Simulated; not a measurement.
# MnI2 monolayer: which magnetic order is lowest

Does MnI2 monolayer prefer parallel or opposed moments?

Program: an electronic-structure code. Level of theory: PBE with U = 3.2 eV on Mn d; plane-wave spin-polarised DFT, collinear, PAW, self-consistent single point; PAW set soft_1. Results are calculated unless marked as measured.

## 1. Set-up

The cell holds 3 atoms: 1 Mn and 2 I. Cell: a = 4.160 Å, b = 4.160 Å, c = 18.410 Å, α = 90.0°, β = 90.0°, γ = 120.0°. It derives from MnI2. one layer cut from the bulk crystal, unrelaxed, 15 A of vacuum. Vacuum lies along c.

## 2. Run 1 (ferro +)

The first start has every moment pointing the same way.

input.yaml reads:

```yaml
crystal:
  lattice:
    - [4.16, 0.0, 0.0]
    - [-2.08, 3.602666, 0.0]
    - [0.0, 0.0, 18.41]
  atoms:
    - { symbol: Mn, position: [0.0, 0.0, 0.5], spin: 4.5 }
    - { symbol: I, position: [0.666667, 0.333333, 0.592613] }
    - { symbol: I, position: [0.333333, 0.666667, 0.407387] }
magnetization:
  spin_polarized: true
kpoints:
  mp_grid: { grid: [6, 6, 1] }
hamiltonian:
  xc: pbe
  hubbard:
    sites: [{ species: Mn, l: d, u_eff: 3.2 }]
    projectors: ortho-atomic
  pseudopotentials: { kind: paw, paw: { folder: soft_1 } }
scf:
  occupations: { method: fermi_dirac, width: 0.1 }
checkpoint:
  write: ground.run
  compress: false
  write_wavefunctions: false
  write_every: 100000
```

Started as:

```console
> dft run input.yaml --threads 4 --pin off --max-ram 8192MiB --backend cpu --events-out ev --progress --plain --runs-dir out
```

Numbers of over 12 decimals in the logs are rounded to 6 here.

What it wrote:

```text
Warning: the atoms were moved onto the symmetric positions of the space group found under crystal.symmetry.tolerance 1.0e-5 (fractional; no operation is sought that the atoms, as they stand in a round, miss by more than twice it, and no atom is moved by as much as it), and the run uses the moved positions. Before a round's move an operation carried an atom to 4.16e-6 Å from where it should land, the largest such dist [...]
Engine: dft, x86_64-unknown-linux-gnu
Pseudopotentials: kind: paw
Pseudopotential: Mn, paw, valence charge 15, recommended cutoff 420 eV (normal), soft_1/Mn.paw
Pseudopotential: I, paw, valence charge 17, recommended cutoff 420 eV (normal), soft_1/I.paw
Functional definition: PBE
  parameter kappa = 0.804
  parameter beta = 0.066725
  exchange = pbe_x(kappa = kappa, mu = beta*pi^2/3)
  correlation = pbe_c(beta = beta)
Crystal: 3 atoms, lattice volume = 275.912 Å³
Basis set: ecut = 420 eV, 5311 PW (Γ)
Bands: 33, of which v1, the nominal top of the filled ones, is band 25 counted from 1 (24 counted from 0)
Symmetry: 12 space group operations
Space group: P-3m1 (ITA 164), of the structure as read, at distance tolerance 6.5e-5 Å
Magnetic group: BNS 164.85 (UNI 1315), of the structure as read, at distance tolerance 6.5e-5 Å
k-points: 7 of 36
Non-local potential: Mn, projectors of the file, l = 0: 3, l = 1: 2, l = 2: 3, l = 3: 1
Non-local potential: I, projectors of the file, l = 0: 2, l = 1: 2, l = 2: 2, l = 3: 1
PAW form: soft (Blöchl's): semilocal exchange-correlation on the pseudo side does not see the compensation charge
PAW one-centre angular grid: Mn, 590 points (default); XC on 64 Gauss nodes
PAW one-centre angular grid: I, 590 points (default); XC on 64 Gauss nodes
Initial density: superposition of atomic densities (neutral atoms: chi_scale 0, normalization atom)
Starting moments: Σ|m| = 4.5 μB on 1 of 3 sites
Initial wavefunctions: pseudopotential atomic-orbital guess
Functional: x = pbe(κ = 0.804, μ = 0.219515), c = pbe(β = 0.066725)
iter 1 solved again at ethr=8.39e-4 eV; its pass at ethr=3.10e-3 eV (dr2=4.11e-1 eV) is discarded
SCF iter   1: F=—  HF=-18925.207216 eV  |F-HF|=—  |Δ(HF+E_count)|=         —  Δρ=1.37e-2 (↑1.37e-2 ↓9.22e-3)  dr2=3.99e-1  dr2_m=2.09e-1  M=5.000 μB ∫|m|=5.000 μB  β_m=1.00  ethr=8.39e-4  ⟨swp⟩=1.3  Hψ=3120  notcnv=0
preconditioner: auto → Resta (q_TF=auto, 2.045 Å⁻¹)  ε∞=2.2  [insulator: Δε(μ)=2.100 eV  Ē_g=9.543 eV  σ=0.100 eV  W_gap=1.00  n_scr=52 (ndim 8)  ℏωp=10.2 eV  f_vac=0.623  D(μ)=0.00/eV (n_scr^D=0)  ε∞_Penn≈2.2  vacuum switching on, ρ_ref=6.6e-3 e/Å³]
spin=Collinear: Resta preconditioning applied to the charge; magnetization (m = ρ↑ − ρ↓) channel mixes plain (no charge-response kernel on spin).
SCF iter   2: F=—  HF=-18925.401761 eV  |F-HF|=—  |Δ(HF+E_count)|=   1.95e-1  Δρ=4.14e-3 (↑3.95e-3 ↓4.14e-3)  dr2=1.47e-1  dr2_m=1.43e-3  M=5.000 μB ∫|m|=5.001 μB  β_m=1.00  ethr=8.14e-4  ⟨swp⟩=2.7  Hψ=854  notcnv=0
SCF iter   3: F=—  HF=-18925.525773 eV  |F-HF|=—  |Δ(HF+E_count)|=   1.24e-1  Δρ=1.72e-3 (↑1.41e-3 ↓1.72e-3)  dr2=1.99e-2  dr2_m=1.45e-4  M=5.000 μB ∫|m|=5.002 μB  β_m=1.00  ethr=3.01e-4  ⟨swp⟩=2.1  Hψ=765  notcnv=0
SCF iter   4: F=—  HF=-18925.590872 eV  |F-HF|=—  |Δ(HF+E_count)|=   6.51e-2  Δρ=6.18e-4 (↑5.77e-4 ↓6.18e-4)  dr2=2.72e-3  dr2_m=6.94e-5  M=5.000 μB ∫|m|=5.002 μB  β_m=1.00  ethr=4.06e-5  ⟨swp⟩=2.0  Hψ=758  notcnv=0
SCF iter   5: F=—  HF=-18925.620321 eV  |F-HF|=—  |Δ(HF+E_count)|=   2.94e-2  Δρ=2.03e-4 (↑2.03e-4 ↓1.65e-4)  dr2=2.63e-4  dr2_m=8.37e-6  M=5.000 μB ∫|m|=5.002 μB  β_m=0.30  ethr=5.55e-6  ⟨swp⟩=2.0  Hψ=844  notcnv=0
Mixer restart at iter 5: flushing history
spin-set hold released at iteration 5 (site moments contracting): the magnetisation degrees of freedom join the quasi-Newton model from the next iteration; the mixer history was flushed
SCF iter   6: F=—  HF=-18925.633606 eV  |F-HF|=—  |Δ(HF+E_count)|=   1.33e-2  Δρ=1.57e-4 (↑1.57e-4 ↓1.34e-4)  dr2=1.42e-4  dr2_m=1.16e-5  M=5.000 μB ∫|m|=5.002 μB  β_m=0.65  ethr=5.37e-7  ⟨swp⟩=2.0  Hψ=594  notcnv=0  defer=1
SCF iter   7: F=—  HF=-18925.646694 eV  |F-HF|=—  |Δ(HF+E_count)|=   1.31e-2  Δρ=9.75e-5 (↑9.75e-5 ↓3.88e-5)  dr2=2.64e-5  dr2_m=1.03e-5  M=5.000 μB ∫|m|=5.002 μB  β_m=0.68  ethr=2.90e-7  ⟨swp⟩=3.0  Hψ=843  notcnv=0  defer=1
SCF iter   8: F=—  HF=-18925.646696 eV  |F-HF|=—  |Δ(HF+E_count)|=   2.24e-6  Δρ=5.03e-5 (↑2.44e-5 ↓5.03e-5)  dr2=1.72e-5  dr2_m=9.46e-7  M=5.000 μB ∫|m|=5.002 μB  β_m=0.61  ethr=5.39e-8  ⟨swp⟩=2.5  Hψ=859  notcnv=0  defer=2
SCF iter   9: F=—  HF=-18925.646693 eV  |F-HF|=—  |Δ(HF+E_count)|=   2.99e-6  Δρ=2.23e-5 (↑2.23e-5 ↓1.10e-5)  dr2=6.46e-7  dr2_m=6.33e-7  M=5.000 μB ∫|m|=5.002 μB  β_m=0.75  ethr=3.51e-8  ⟨swp⟩=2.0  Hψ=802  notcnv=0  defer=2
iter 10 met the thresholds in force, and the SCF goes on: an eigenvalue changes by 0.55 meV, over its tolerance of 0.50 meV (output.eigenvalues, Limitations)
SCF iter  10: F=-18925.646693 eV  HF=-18925.646693 eV  |F-HF|=3.64e-8  |Δ(HF+E_count)|=   3.94e-7  Δρ=2.65e-6 (↑1.78e-6 ↓2.65e-6)  dr2=7.81e-8  dr2_m=5.08e-9  M=5.000 μB ∫|m|=5.002 μB  β_m=0.66  ethr=2.04e-10  ⟨swp⟩=1.9  Hψ=1271  notcnv=0
SCF iter  11: F=-18925.646693 eV  HF=-18925.646693 eV  |F-HF|=4.62e-9  |Δ(HF+E_count)|=   3.69e-9  Δρ=6.22e-7 (↑6.22e-7 ↓6.02e-7)  dr2=2.28e-9  dr2_m=4.01e-10  M=5.000 μB ∫|m|=5.002 μB  ethr=1.59e-10  ⟨swp⟩=1.0  Hψ=1270  notcnv=0
SCF 1 converged in 11 iterations: F = -18925.646693 eV  dr2 = 2.28e-9
  greatest PAW one-centre occupation: 1.000 electrons in one spin orbital (limit 2), on the Mn atom at site 0 (counted from 0), in its partial waves of l = 1
SCF converged after 11 iterations
an eigenvalue changed by more than its tolerance at an iteration that met the thresholds in force, so the SCF went on 1 time: the last check found none over its tolerance
Magnetization: 5.0000 μB (27.0000 up, 22.0000 down)
Absolute magnetization: 5.0026 μB (∫|ρ↑−ρ↓|, with the PAW one-centre terms)
Spin contamination: 0.0128 ħ² per cell (⟨S²⟩ above its minimum at these occupations)
Per-site moments (μB) at R_I (Å): [(4.627606, 1.214991), (0.051600, 1.214991), (0.051600, 1.214991)]
Free energy (F): -18925.646693 eV
Harris-Foulkes:  -18925.646693 eV  (|F-HF|=4.62e-9)
Internal energy: -18925.646692 eV  (E = F + TS)
E sigma→0 (E₀):  -18925.646693 eV
Entropy (-TS):   -0.000002 eV (-0.001 meV/atom)
Fermi energy:    -0.144545 eV
--- Per-component energies (eV) ---
  E_band       = -1488.784551
  E_kinetic    = 627.976331
  E_local      = -29665.732978  (includes V_loc(G=0)·N_el)
  E_nonlocal   = 698.705971
  E_hartree    = 14114.608104
  E_xc         = -320.918559
  E_vxc        = -356.088603  (∫ρ·V_xc dr)
  E_hubbard    = 0.429280  (on-site DFT+U / exact-exchange correction)
  E_vhub       = -7.588680  (the Hubbard potential's part of the band-sum identity)
  E_paw        = -10900.583283  (= ΣΔE_a)
  E_vpaw       = -1015.268094  (= ΣTr[D̂ρ^β])
  E_aug_tail   = -0.004874  (compensation charges beyond the density's cutoff)
  E_ewald      = 6519.873315
  E_smearing   = -0.000002  (= −TS)
  E_closure    = 0.000000  (closes the sum)
  Σ components = -18925.646693   (vs F -18925.646693, Δ=0.00e0)
Occupation matrices written to <dir>
```

The job ended after 2.6 s (4 threads of Intel Xeon 6975P-C (Granite Rapids), shared host; peak memory 0.67 GiB).

The column dr2 measures how far the density is from self-consistency, as an energy; F and HF (Harris–Foulkes) agree once it is small.

Site moment by atom:

| atom | site moment (μB) |
| --- | --- |
| Mn1 | 4.63 |
| I2 | 0.05 |
| I3 | 0.05 |

The run ends ferromagnetic, with moments up to 4.63 μB.

## 3. Run 2 (antiferro q=(0,1/2,0) +−)

Wavevectors q are in fractions of the reciprocal vectors of the first cell as typed.

Opposed moments come next; the k mesh has the same density, so that energies compare.

To compare like with like, the orbital state of the lowest run so far is carried over.

The cell is doubled to 6 atoms to hold this order.

input.yaml reads:

```yaml
crystal:
  lattice:
    - [4.16, 0.0, 0.0]
    - [-4.16, 7.205332, 0.0]
    - [0.0, 0.0, 18.41]
  atoms:
    - { symbol: Mn, position: [0.0, 0.0, 0.5], spin: 4.5 }
    - { symbol: Mn, position: [0.0, 0.5, 0.5], spin: -4.5 }
    - { symbol: I, position: [0.666667, 0.1666665, 0.592613] }
    - { symbol: I, position: [0.666667, 0.6666665, 0.592613] }
    - { symbol: I, position: [0.333333, 0.3333335, 0.407387] }
    - { symbol: I, position: [0.333333, 0.8333335, 0.407387] }
magnetization:
  spin_polarized: true
kpoints:
  mp_grid: { grid: [6, 3, 1] }
hamiltonian:
  xc: pbe
  hubbard:
    occupation_matrices:
      a0_more:
        matrix:
          - [0.998, 0.0, 0.0, 0.0, 0.0]
          - [0.0, 0.9978, 0.0, 0.0, 0.0002]
          - [0.0, 0.0, 0.9978, 0.0002, 0.0]
          - [0.0, 0.0, 0.0002, 0.9979, 0.0]
          - [0.0, 0.0002, 0.0, 0.0, 0.9979]
      a0_less:
        matrix:
          - [0.0185, 0.0, 0.0, 0.0, 0.0]
          - [0.0, 0.0838, 0.0, 0.0, -0.0453]
          - [0.0, 0.0, 0.0838, -0.0453, 0.0]
          - [0.0, 0.0, -0.0453, 0.0508, 0.0]
          - [0.0, -0.0453, 0.0, 0.0, 0.0508]
    sites:
      - { site: 0, l: d, u_eff: 3.2, starting_ns: [{ spin: up, occupation_matrix: a0_more }, { spin: down, occupation_matrix: a0_less }] }
      - { site: 1, l: d, u_eff: 3.2, starting_ns: [{ spin: up, occupation_matrix: a0_less }, { spin: down, occupation_matrix: a0_more }] }
    projectors: ortho-atomic
  pseudopotentials: { kind: paw, paw: { folder: soft_1 } }
scf:
  occupations: { method: fermi_dirac, width: 0.1 }
  lower_state_search: "off"
checkpoint:
  write: ground.run
  compress: false
  write_wavefunctions: false
  write_every: 100000
```

What it wrote:

```text
[...]
Crystal: 6 atoms, lattice volume = 551.825 Å³
Basis set: ecut = 420 eV, 10701 PW (Γ)
Bands: 65, of which v1, the nominal top of the filled ones, is band 49 counted from 1 (48 counted from 0)
Symmetry: 4 space group operations
[...]
k-points: 8 of 18
[...]
Starting moments: Σ|m| = 9 μB on 2 of 6 sites
Starting magnetic order: antiferromagnet; a translation exchanges its spin sublattices: spin-degenerate at every k-point
[...]
SCF iter  11: F=-37851.293114 eV  HF=-37851.293114 eV  |F-HF|=9.02e-9  |Δ(HF+E_count)|=   4.11e-8  Δρ=4.96e-7 (↑4.96e-7 ↓4.96e-7)  dr2=4.48e-9  dr2_m=1.78e-10  M=0.000 μB ∫|m|=9.797 μB  ethr=1.02e-10  ⟨swp⟩=3.0  Hψ=1020  notcnv=0
SCF 1 converged in 11 iterations: F = -37851.293114 eV  dr2 = 4.48e-9
[...]
SCF converged after 11 iterations
Magnetization: 0.0000 μB (49.0000 up, 49.0000 down)
Absolute magnetization: 9.8002 μB (∫|ρ↑−ρ↓|, with the PAW one-centre terms)
[...]
Per-site moments (μB) at R_I (Å): [(4.616650, 1.214991), (-4.616650, 1.214991), (0.015383, 1.214991), (-0.015383, 1.214991), (-0.015383, 1.214991), (0.015383, 1.214991)]
Free energy (F): -37851.293114 eV
[...]
Internal energy: -37851.293112 eV  (E = F + TS)
E sigma→0 (E₀):  -37851.293113 eV
Entropy (-TS):   -0.000002 eV (-0.000 meV/atom)
Fermi energy:    -0.167904 eV
[...]
--- Specified on-site occupations, and those of the state reported ---
  electrons in the specified blocks: 10.5542 specified, 10.5636 found
  site 0 (l=d) ↓: largest change of an orbital's occupation 0.0022; electrons 0.2877 specified, 0.2905 found; spectral distance 0.0019
  site 1 (l=d) ↑: largest change of an orbital's occupation 0.0022; electrons 0.2877 specified, 0.2905 found; spectral distance 0.0019
[...]
Occupation matrices written to <dir>
```

It took 3.3 s on 4 threads; peak memory 1.4 GiB; 12 s of CPU time.

Site moment by atom:

| atom | site moment (μB) |
| --- | --- |
| Mn1 | 4.62 |
| Mn2 | -4.62 |
| I3 | 0.02 |
| I4 | -0.02 |
| I5 | -0.02 |
| I6 | 0.02 |

The run ends antiferromagnetic, with moments up to 4.62 μB.

## 4. Ranking

Lowest of the starts tried; no proof of the ground state. Ranking, by row:

| typed order | final state | order kept | energy over the lowest (meV an atom) | energy (meV a magnetic atom) | largest moment (μB) | net moment (μB a cell) | atoms |
| --- | --- | --- | --- | --- | --- | --- | --- |
| ferro + | ferromagnetic | yes | 0 | 0 | 4.628 | 5 | 3 |
| antiferro q=(0,1/2,0) +- | antiferromagnetic | yes | 0.045 | 0.136 | 4.617 | 0 | 6 |

## 5. What came out

```yaml
lowest_state_found: ferromagnetic (typed ferro +)
largest_site_moment_in_that_state: 4.63 μB
net_moment_a_cell_in_that_state: 5 μB
next_state: antiferromagnetic, 0.136 meV a magnetic atom higher
```

In words: Of the runs that finished, the ferromagnetic state from the start «ferro +» lies lowest, with moments up to 4.63 μB, 0.14 meV a magnetic atom below the next, an antiferromagnetic state. The two lowest states lie so close that the mesh, the functional or spin–orbit coupling could swap them. The moments on Mn change by no more than 1 % between the orders, so they keep their size.

Caveats: Only the starts of this study were tried, which is no proof of the ground state: further patterns and wavevectors are not in the ranking.

[Logs and program files are shortened in this print: banners, set-up blocks, solver, clock and traceback lines can be left out without a mark of their own.]

[Logs are printed without paths, hosts, clocks, repeated set-up lines and the standing remarks that a program may print on its own settings, such as how far it seeks lower states.]

[Hosts, paths, dates, database ids (printed as entryN), source tags and the programs' standing remarks are cut or masked in the printed files.]

[Where a cell is said to come from a database of computed structures, the database is the Materials Project.]
